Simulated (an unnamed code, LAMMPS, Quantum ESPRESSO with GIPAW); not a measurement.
# NMR parameters of a model of amorphous germanium-doped silica, Ge3Si13O32, part 3 of 3

LAMMPS, the unnamed code and Quantum ESPRESSO with GIPAW; PBE.

So far. Step 3 (Electric field gradients): The largest coupling is 30.0 MHz, on Ge1 (Ge[4]).

### 5. GIPAW: job nmr

Level of this step: DFT, PBE, plane-wave PAW (pslibrary 1.0.0 recipes), scalar-relativistic, GIPAW shieldings (Quantum ESPRESSO with GIPAW).

A weak, long-wave magnetic field induces currents, and the field that they make at each nucleus is its shielding.

File nmr.in:

```
&inputgipaw
  job = 'nmr'
  prefix = 'x'
  tmp_dir = './tmp/'
  restart_mode = 'from_scratch'
  verbosity = 'low'
  q_gipaw = 0.01
  spline_ps = .true.
  conv_threshold = 1.0d-12
  use_nmr_macroscopic_shape = .false.
  pawproj(1) = .true.
  pawproj(2) = .true.
  pawproj(3) = .true.
/
```

The run is started by

```console
> mpirun -np 6 gipaw.x -in nmr.in > nmr.out
```

Log:

```text
[banner, memory and clock lines left out]
[a note of our patched build left out]

     Parallelizing q-star over 1 images

     IMPORTANT: XC functional enforced from input :
     Exchange-correlation= PBE
                           (   1   4   3   4   0   0   0)
     Any further DFT definition will be discarded
     Please, verify this is what you really want

     Check: negative core charge=   -0.000003
[...]
alpha_pv=     47.2830 eV

     spline_ps is .false., expect some extrapolation errors

     q-space interpolation up to    60.00 Rydberg

     GIPAW job: nmr
     NMR macroscopic correction: no
[...]
Computing the magnetic susceptibility     isolve=0    ethr=  0.1000E-11
     Starting from scratch
     k-point #    1 of     1      pool #  1

     End of magnetic susceptibility calculation

     f-sum rule (1st term):
          -247.9885          0.1295          0.1298
             0.1350       -248.0164          0.1307
             0.1316          0.1245       -247.9829

     f-sum rule (2nd term):
            -5.4884         -0.0075          0.0049
            -0.0064         -5.4801         -0.0006
             0.0037         -0.0010         -5.4796

     f-sum rule (should be  -253.4705):
          -253.4770          0.1221          0.1347
             0.1286       -253.4965          0.1300
             0.1353          0.1235       -253.4626

[... susceptibilities left out ...]
     Contributions to the NMR chemical shifts: -------------------------------

     Macroscopic shape contribution in ppm:                    0.00
             0.0000          0.0000          0.0000
             0.0000          0.0000          0.0000
             0.0000          0.0000          0.0000

     Core contribution in ppm:

     Atom  1  Ge  pos: (  0.198892  0.552440  0.107982)  core sigma:        2451.73
     Atom  2  Ge  pos: (  0.633578  0.893580  0.384380)  core sigma:        2451.73
     Atom  3  Ge  pos: (  0.255782  0.230011  0.951800)  core sigma:        2451.73
     Atom  4  Si  pos: (  0.247902  0.809411  0.727650)  core sigma:         837.79
     Atom  5  Si  pos: (  0.283105  1.030559  0.398291)  core sigma:         837.79
     Atom  6  Si  pos: (  0.532688  0.300638  0.707277)  core sigma:         837.79
     Atom  7  Si  pos: (  0.754369  0.482111  0.951230)  core sigma:         837.79
     Atom  8  Si  pos: (  0.109695  0.280125  0.386758)  core sigma:         837.79
[...]
Atom 16  Si  pos: (  0.979276  0.539817  0.635204)  core sigma:         837.79
     Atom 17  O   pos: (  0.122622  0.667731  0.659257)  core sigma:         271.07
     Atom 18  O   pos: (  0.612025  0.359952  0.881446)  core sigma:         271.07
     Atom 19  O   pos: (  0.893392  1.062965  0.761425)  core sigma:         271.07
     Atom 20  O   pos: (  0.222695  0.120603  0.429397)  core sigma:         271.07
     Atom 21  O   pos: (  0.651037  0.159764  0.620981)  core sigma:         271.07
[...]
Atom 48  O   pos: (  0.826116  0.912801  0.288768)  core sigma:         271.07

     Bare contribution in ppm:

     Atom  1  Ge  pos: (  0.198892  0.552440  0.107982)  bare sigma:          27.70
[...]
Atom  2  Ge  pos: (  0.633578  0.893580  0.384380)  bare sigma:          27.78
[...]
Atom  3  Ge  pos: (  0.255782  0.230011  0.951800)  bare sigma:          27.70
[...]
Atom  4  Si  pos: (  0.247902  0.809411  0.727650)  bare sigma:         -26.24
[...]
Atom  5  Si  pos: (  0.283105  1.030559  0.398291)  bare sigma:         -26.49
[...]
Atom  6  Si  pos: (  0.532688  0.300638  0.707277)  bare sigma:         -27.37
[...]
Atom  7  Si  pos: (  0.754369  0.482111  0.951230)  bare sigma:         -26.74
[...]
Atom  8  Si  pos: (  0.109695  0.280125  0.386758)  bare sigma:         -26.74
[...]
Atom 24  O   pos: (  0.947964  0.226841  0.279320)  Total sigma:         205.62
[...]
O      24    anisotropy:     72.95    eta:    0.0891
[...]
Atom 25  O   pos: (  0.195738  0.431050  1.001215)  Total sigma:         161.07
[...]
O      25    anisotropy:     53.11    eta:    0.4506
[...]
Atom 26  O   pos: (  0.376502  0.126582  1.099757)  Total sigma:         183.49
[...]
O      26    anisotropy:     70.29    eta:    0.1570
[...]
Atom 27  O   pos: (  0.841010  0.399646  0.027286)  Total sigma:         194.68
[...]
O      27    anisotropy:     56.59    eta:    0.2418
[...]
Atom 28  O   pos: (  0.562529  0.691190  0.364132)  Total sigma:         184.24
[...]
O      28    anisotropy:     65.72    eta:    0.6402
[...]
Atom 29  O   pos: (  0.830404  0.588896  0.508220)  Total sigma:         191.18
[...]
O      29    anisotropy:     72.47    eta:    0.1385
[...]
Atom 30  O   pos: (  0.665731  0.652919  1.005899)  Total sigma:         203.21
[...]
O      30    anisotropy:     86.16    eta:    0.0376
[...]
Atom 31  O   pos: (  0.211830  0.417487  0.278145)  Total sigma:         190.07
[...]
O      31    anisotropy:     83.51    eta:    0.4258
[...]
Atom 32  O   pos: (  0.689279  0.116423  0.108673)  Total sigma:         209.55
[...]
O      32    anisotropy:     64.23    eta:    0.3899
[...]
Atom 33  O   pos: (  0.661662  0.931591  0.595366)  Total sigma:         187.45
[...]
O      33    anisotropy:     53.52    eta:    0.5215
[...]
Atom 34  O   pos: (  0.531603  0.935046  0.020602)  Total sigma:         185.73
[...]
O      34    anisotropy:     63.26    eta:    0.8123
[...]
Atom 35  O   pos: (  0.409123  0.739518  0.828671)  Total sigma:         195.73
[...]
O      35    anisotropy:     73.74    eta:    0.5304
[...]
Atom 36  O   pos: (  0.059212  0.361179  0.564140)  Total sigma:         198.60
[...]
O      36    anisotropy:     70.58    eta:    0.3477
[...]
Atom 37  O   pos: (  0.067889  0.127006  0.956480)  Total sigma:         193.90
[...]
O      37    anisotropy:     70.01    eta:    0.4511
[...]
Atom 38  O   pos: (  0.529917  0.455036  0.580755)  Total sigma:         198.02
[...]
O      38    anisotropy:     68.54    eta:    0.3736
[...]
Atom 39  O   pos: (  0.025993  0.682760  0.134351)  Total sigma:         186.52
[...]
O      39    anisotropy:     81.49    eta:    0.3870
[...]
Atom 40  O   pos: (  0.346893  0.238069  0.753932)  Total sigma:         182.98
[...]
O      40    anisotropy:     52.03    eta:    0.3377
[...]
Atom 41  O   pos: (  0.472406  1.028086  0.326733)  Total sigma:         167.55
[...]
O      41    anisotropy:    -78.34    eta:    0.5773
[...]
Atom 42  O   pos: (  0.896592  0.512516  0.815001)  Total sigma:         207.04
[...]
O      42    anisotropy:     85.60    eta:    0.2686
[...]
Atom 43  O   pos: (  0.167183  0.920619  0.871620)  Total sigma:         196.73
[...]
O      43    anisotropy:     95.25    eta:    0.1871
[...]
Atom 44  O   pos: (  0.664140  0.386560  0.297557)  Total sigma:         202.67
[...]
O      44    anisotropy:     81.95    eta:    0.0330
[...]
Atom 45  O   pos: (  0.595337  1.109834  0.870102)  Total sigma:         184.46
[...]
O      45    anisotropy:     79.80    eta:    0.3910
[...]
Atom 46  O   pos: (  0.288926  0.929243  0.572284)  Total sigma:         207.13
[...]
O      46    anisotropy:     91.93    eta:    0.1161
[...]
Atom 47  O   pos: (  0.151079  0.946362  0.273882)  Total sigma:         207.59
[...]
O      47    anisotropy:     93.06    eta:    0.0898
[...]
Atom 48  O   pos: (  0.826116  0.912801  0.288768)  Total sigma:         203.73
[...]
O      48    anisotropy:     94.04    eta:    0.2167
[...]
```

This build of gipaw.x prints that it isn't audited and that its numbers are no references by themselves.

The f-sum rule, a check on cutoff and mesh, is missed by at most 0.026 electrons on its diagonal, or 5.4e-4 an atom. Its off-diagonal terms don't vanish on a single k-point.

### 6. Sites, surroundings and shifts

A spectrum shows classes of sites and no single atoms, so each atom is labelled by its neighbours.

To turn shieldings into shifts, lines fitted to measured solids are used. 29Si: δ = (307.6 − σ) / 1.246, zero at TMS, fitted to 11 measured sites in Al2Si2O5(OH)4, Al2SiO5, BaSiO3, Li2Si2O5, LiAlSi2O6, Mg3Si4O10(OH)2, Na2Si2O5, SiO2 and SrLi2SiO4 and others, with a scatter of 1.4 ppm (standard error over the points kept); 17O: δ = (263.5 − σ) / 1.182, zero at liquid water, fitted to 7 measured sites in Al2O3, Li2SO4·H2O, MgO, Na2Si2O5 and SiO2, with a scatter of 5.0 ppm (standard error over the points kept). Those crystals were relaxed in atoms and cell by the unnamed code on the PAW set used for this model (soft_1). The σ that goes into the lines is σ_iso plus the shape term of a spherical sample, 7.9 ppm here. The silicon line rests on four-coordinate oxides alone. Of the shifts, some of 29Si (fitted from -108.5 to -68 ppm) lie beyond the fitted range, where the error can exceed the scatter.

The shieldings hold no macroscopic shape term. Neighbours count within bond cut-offs, each next neighbour once, also across a shared edge; Qn counts bridges to any network cation, and angles are those at anions between two network cations; modifiers count anions within a fixed reach (Li 2.6, Na and Ca 3.0, Sr 3.2, Ba 3.4, K 3.45 Å to O), and bonds to H stay out of an anion's mean; (×n) marks like atoms. Qn is a tetrahedron with n bridging anions; a number in brackets is a coordination number. C_Q is for 17O and 73Ge.

| atom | surroundings | further | mean bond (Å) | bridge angle (°) | σ_iso (ppm) | span (ppm) | δ_iso (ppm) | C_Q (MHz) | η_Q |
| --- | --- | --- | --- | --- | --- | --- | --- | --- | --- |
| Ge1 | Ge[4] | next 1 Ge, 3 Si | 1.766 | 140 | 1400 | 65 | - | -30.0 | 0.29 |
| Ge2 | Ge[4] | next 4 Si | 1.760 | 138 | 1400 | 66 | - | -19.06 | 0.80 |
| Ge3 | Ge[4] | next 1 Ge, 3 Si | 1.760 | 131 | 1370 | 56 | - | -17.64 | 0.09 |
| Si4 | Q4 | next 4 Si | 1.634 | 154 | 442.2 | 26.9 | -114.3 | - | - |
| Si5 | Q4 | next 1 Ge, 3 Si | 1.636 | 153 | 440.2 | 24.0 | -112.7 | - | - |
| Si6 | Q4 | next 1 Ge, 3 Si | 1.637 | 131 | 416.5 | 38.2 | -93.8 | - | - |
| Si7 | Q4 | next 4 Si | 1.626 | 145 | 434.3 | 32.1 | -108.0 | - | - |
| Si8 | Q4 | next 1 Ge, 3 Si | 1.640 | 146 | 433.7 | 27.3 | -107.5 | - | - |
| Si9 | Q4 | next 1 Ge, 3 Si | 1.633 | 138 | 424.1 | 32.3 | -99.8 | - | - |
| Si10 | Q4 | next 1 Ge, 3 Si | 1.644 | 143 | 429.5 | 14.6 | -104.2 | - | - |
| Si11 | Q4 | next 1 Ge, 3 Si | 1.619 | 143 | 428.9 | 22.7 | -103.7 | - | - |
| Si12 | Q4 | next 1 Ge, 3 Si | 1.623 | 140 | 424.9 | 48.2 | -100.4 | - | - |
| Si13 | Q4 | next 2 Ge, 2 Si | 1.638 | 154 | 442.2 | 21.1 | -114.3 | - | - |
| Si14 | Q4 | next 1 Ge, 3 Si | 1.632 | 146 | 435.1 | 44.0 | -108.6 | - | - |
| Si15 | Q4 | next 4 Si | 1.632 | 146 | 435.2 | 15.7 | -108.8 | - | - |
| Si16 | Q4 | next 4 Si | 1.633 | 152 | 439.7 | 19.1 | -112.4 | - | - |
| O17 | bridging Si-O-Si | - | 1.635 | 165 | 220.2 | - | 30.0 | -7.24 | 0.05 |
| O18 | bridging Si-O-Si | - | 1.630 | 140 | 186.8 | - | 58.2 | -5.54 | 0.35 |
| O19 | bridging Si-O-Si | - | 1.618 | 145 | 204.8 | - | 43.0 | -5.95 | 0.28 |
| O20 | bridging Si-O-Si | - | 1.630 | 153 | 208.9 | - | 39.5 | -6.94 | 0.03 |
| O21 | bridging Si-O-Si | - | 1.650 | 121 | 188.0 | - | 57.2 | -5.36 | 0.30 |
| O22 | bridging Ge-O-Si | - | 1.694 | 144 | 175.0 | - | 68.2 | -8.09 | 0.17 |
| O23 | bridging Si-O-Si | - | 1.632 | 146 | 202.7 | - | 44.8 | -6.63 | 0.21 |
| O24 | bridging Si-O-Si | - | 1.637 | 146 | 205.6 | - | 42.3 | -6.44 | 0.19 |
| O25 | bridging Ge-O-Ge | - | 1.759 | 132 | 161.1 | - | 80.0 | -8.55 | 0.66 |
| O26 | bridging Ge-O-Si | - | 1.703 | 130 | 183.5 | - | 61.0 | -7.26 | 0.42 |
| O27 | bridging Si-O-Si | - | 1.629 | 139 | 194.7 | - | 51.6 | -6.10 | 0.34 |
| O28 | bridging Ge-O-Si | - | 1.691 | 126 | 184.2 | - | 60.4 | -7.07 | 0.39 |
| O29 | bridging Si-O-Si | - | 1.644 | 143 | 191.2 | - | 54.5 | -6.33 | 0.27 |
| O30 | bridging Si-O-Si | - | 1.634 | 143 | 203.2 | - | 44.3 | -6.33 | 0.16 |
| O31 | bridging Ge-O-Si | - | 1.710 | 144 | 190.1 | - | 55.5 | -8.30 | 0.23 |
| O32 | bridging Si-O-Si | - | 1.637 | 152 | 209.5 | - | 39.0 | -7.17 | 0.13 |
| O33 | bridging Ge-O-Si | - | 1.688 | 135 | 187.5 | - | 57.7 | -7.16 | 0.51 |
| O34 | bridging Si-O-Si | - | 1.636 | 145 | 185.7 | - | 59.1 | -6.79 | 0.30 |
| O35 | bridging Si-O-Si | - | 1.655 | 139 | 195.7 | - | 50.7 | -6.92 | 0.02 |
| O36 | bridging Si-O-Si | - | 1.636 | 141 | 198.6 | - | 48.2 | -6.44 | 0.24 |
| O37 | bridging Ge-O-Si | - | 1.681 | 136 | 193.9 | - | 52.2 | -7.15 | 0.38 |
| O38 | bridging Si-O-Si | - | 1.629 | 136 | 198.0 | - | 48.7 | -5.85 | 0.33 |
| O39 | bridging Ge-O-Si | - | 1.714 | 138 | 186.5 | - | 58.5 | -8.25 | 0.19 |
| O40 | bridging Ge-O-Si | - | 1.707 | 127 | 183.0 | - | 61.5 | -7.74 | 0.36 |
| O41 | bridging Ge-O-Si | - | 1.709 | 127 | 167.6 | - | 74.5 | -7.82 | 0.46 |
| O42 | bridging Si-O-Si | - | 1.624 | 159 | 207.0 | - | 41.1 | -6.88 | 0.06 |
| O43 | bridging Si-O-Si | - | 1.615 | 146 | 196.7 | - | 49.8 | -5.64 | 0.16 |
| O44 | bridging Si-O-Si | - | 1.626 | 147 | 202.7 | - | 44.8 | -6.34 | 0.21 |
| O45 | bridging Si-O-Si | - | 1.618 | 158 | 184.5 | - | 60.2 | -6.30 | 0.19 |
| O46 | bridging Si-O-Si | - | 1.635 | 165 | 207.1 | - | 41.0 | -7.14 | 0.08 |
| O47 | bridging Si-O-Si | - | 1.630 | 167 | 207.6 | - | 40.6 | -7.02 | 0.11 |
| O48 | bridging Ge-O-Si | - | 1.694 | 165 | 203.7 | - | 43.9 | -9.03 | 0.10 |

Gathered by surroundings (P_Q = |C_Q| (1 + η²/3)^½):

| nucleus | surroundings | atoms | scale | mean (ppm) | range (ppm) | mean P_Q (MHz) |
| --- | --- | --- | --- | --- | --- | --- |
| 29Si | Q4 | 13 | δ_iso | -106.8 | -114.3 to -93.8 | - |
| 17O | bridging Ge-O-Ge | 1 | δ_iso | 80.0 | - | 9.16 |
| 17O | bridging Ge-O-Si | 10 | δ_iso | 59.3 | 43.9 to 74.5 | 7.93 |
| 17O | bridging Si-O-Si | 21 | δ_iso | 47.1 | 30.0 to 60.2 | 6.49 |
| 73Ge | Ge[4] | 3 | σ_iso | 1390 | 1370 to 1400 | 23.04 |

Simulated spectrum: 29Si MAS at 15 kHz, 9.4 T (79.6 MHz), lines broadened by 4 ppm; rigid lattice, with dipolar and J couplings left out.

δ (ppm), intensity and a bar:
```
    -76.9       0.00 
    -78.5       0.00 
    -80.0       0.00 
    -81.6       0.00 
    -83.2       0.00 
    -84.7       0.01 
    -86.3       0.01 
    -87.8       0.01 
    -89.4       0.02 #
    -90.9       0.07 ##
    -92.5       0.19 ######
    -93.8       0.26 ########
    -94.0       0.26 ########
    -95.6       0.18 #####
    -97.1       0.17 #####
    -98.7       0.37 ###########
   -100.2       0.55 #################
   -101.8       0.54 ################
   -103.3       0.59 ##################
   -104.9       0.62 ##################
   -106.5       0.74 ######################
   -108.0       0.99 ##############################
   -108.3       1.00 ##############################
   -109.6       0.85 #########################
   -111.1       0.70 #####################
   -112.7       0.84 #########################
   -113.3       0.87 ##########################
   -114.2       0.80 ########################
   -115.8       0.44 #############
   -117.3       0.15 #####
   -118.9       0.05 #
   -120.4       0.03 #
   -122.0       0.02 
   -123.5       0.01 
   -125.1       0.01 
   -126.6       0.01 
   -128.2       0.01 
   -129.7       0.00 
   -131.2       0.00
```

Well-separated maxima, weaker and overlapping ones left out (ppm: height): -93.8: 0.26, -108.3: 1.00, -113.3: 0.87.

Simulated spectrum: 17O fast MAS, 11.7 T (67.6 MHz), central transition to second order, lines broadened by 4 ppm; rigid lattice, with dipolar and J couplings and satellite transitions left out.

δ (ppm), intensity and a bar:
```
      104       0.00 
       94       0.00 
       84       0.00 
       74       0.01 
       63       0.02 #
       53       0.05 #
       43       0.26 ########
       33       0.54 ################
       22       0.77 #######################
       15       1.00 ##############################
       12       0.96 #############################
        2       0.86 ##########################
       -8       0.73 ######################
      -18       0.71 #####################
      -29       0.65 ###################
      -39       0.61 ##################
      -49       0.45 #############
      -59       0.40 ############
      -69       0.24 #######
      -80       0.16 #####
      -90       0.10 ###
     -100       0.07 ##
     -110       0.06 ##
     -120       0.05 ##
     -131       0.03 #
     -141       0.01 
     -151       0.01 
     -161       0.01 
     -171       0.01 
     -182       0.00 
     -192       0.00 
     -202       0.00 
     -212       0.00 
     -222       0.00 
     -233       0.00 
     -243       0.00 
     -252       0.00
```

Well-separated maxima, weaker and overlapping ones left out (ppm: height): 15: 1.00.

### 7. What came out

* non-bridging anions per network cation: 0.00
* 29Si in Q4: 13 atoms, mean δ_iso -106.8 ppm
* 17O, bridging Ge-O-Ge: 1 atom, mean δ_iso 80.0 ppm, mean P_Q 9.16 MHz
* 17O, bridging Ge-O-Si: 10 atoms, mean δ_iso 59.3 ppm, mean P_Q 7.93 MHz
* 17O, bridging Si-O-Si: 21 atoms, mean δ_iso 47.1 ppm, mean P_Q 6.49 MHz
* 73Ge, Ge with 4 neighbours: 3 atoms, mean σ_iso 1390 ppm, mean P_Q 23.04 MHz

In words: The 48 atoms fall into 5 classes of surroundings; 29Si covers δ_iso -114.3 to -93.8 ppm over Q4. Over the 13 sites of class Q4, δ_iso falls with the mean bridging angle, by 0.92 ppm for each degree (correlation -0.99). The cell grew by 1.6 % in volume. The shares of structural units belong to this one small cell, cooled at 20 K/ps, and are not those of a real glass. In tests on four oxide crystals this set-up gave field gradients 4 to 9 % above those of a second PAW code at oxygen, and 6 % below at Al in corundum. The response used a single k-point, (¼, ¼, ¼). In tests on three oxide cells of about 25 atoms that left errors of 1 to 3.5 ppm on Si and Al, under 1 ppm on B, Li and H and 5 to 12 ppm on O (r.m.s., against a shifted 2×2×2 mesh); other nuclei were not tested. Spans missed by up to 10 ppm on Si and Al and by tens of ppm on O, so none are given for anions.

[Banner, clock, file and message-heading lines were taken out of the pw.x and gipaw.x logs.]

[Logs are printed without paths, hosts, clocks, repeated set-up lines and the standing remarks that a program may print on its own settings, such as how far it seeks lower states.]

[Hosts, paths, dates, database ids (printed as entryN), source tags and the programs' standing remarks are cut or masked in the printed files.]

[Where a shifted k mesh is named, it is that of the shielding runs; field gradients and relaxations by the unnamed code can have run on the unshifted mesh.]

[This study's Quantum ESPRESSO runs used a patched development version (8.0dev).]
